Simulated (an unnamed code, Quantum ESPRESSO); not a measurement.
# In2Se2, 2 layers, AA' stacking: the energy at a withheld member of a series

**Set-up.** Quantum ESPRESSO 7.5, PBE-D3(BJ), GBRV ultrasoft. Cell and atoms are first relaxed with a D3(BJ) correction; each strained cell is then held and the atoms relax in it. A periodic run with 15 Å of vacuum in the starting cell gives the vacuum levels, and bands follow along a path. The series steps biaxial strain. Energies count from the lowest.

| biaxial strain | energy (eV) |
| --- | --- |
| -4 % | 0.2018 |
| -3 % | 0.1110 |
| -2 % | 0.0482 |
| -1 % | 0.0118 |
| 0 % | 0.0000 |
| 1 % | 0.0115 |
| 2 % | 0.0433 |
| 3 % | 0.0951 |

**Question.** What is the energy at 4 %?

**Fit.** The rows at 2 % and 3 % give a slope of (0.0951 − (0.0433))/(3 − (2)) = 0.0518, so a straight line gives 0.1469 eV. A parabola through these and the row at 1 % gives 0.1669 eV.

**Check.** 0.1650 eV. The line misses by −0.0181 and the parabola by +0.0019 eV. The parabola does better.

Caveats: Semilocal gaps are too small; the 1×1 cell can't ripple over many cells under compression as a free sheet would. No spin-orbit coupling.

Wall times in the study that this comes from, which may hold more runs than are used here (InSe, 8 atoms), all on 4 MPI ranks of Arm Neoverse V2, shared host:

| program | run | level | k-mesh | cutoff | runs | wall time |
| --- | --- | --- | --- | --- | --- | --- |
| Quantum ESPRESSO's pw.x | relaxation of atoms | PBE-D3(BJ) | 12×12×1 | 50 Ry | 9 | 2 to 38 min each |
| Quantum ESPRESSO's pw.x | SCF | PBE | 12×12×1 | 40 Ry | 9 | 68 to 84 s each |
| Quantum ESPRESSO's pp.x | post-processing | PBE | – | – | 9 | 1.1 s each |
| Quantum ESPRESSO's pw.x | bands at fixed density | PBE | – | 40 Ry | 9 | 1.9 to 2.3 min each |

Each time is that of one step. Some steps read the files of earlier runs, which need not all be listed here.
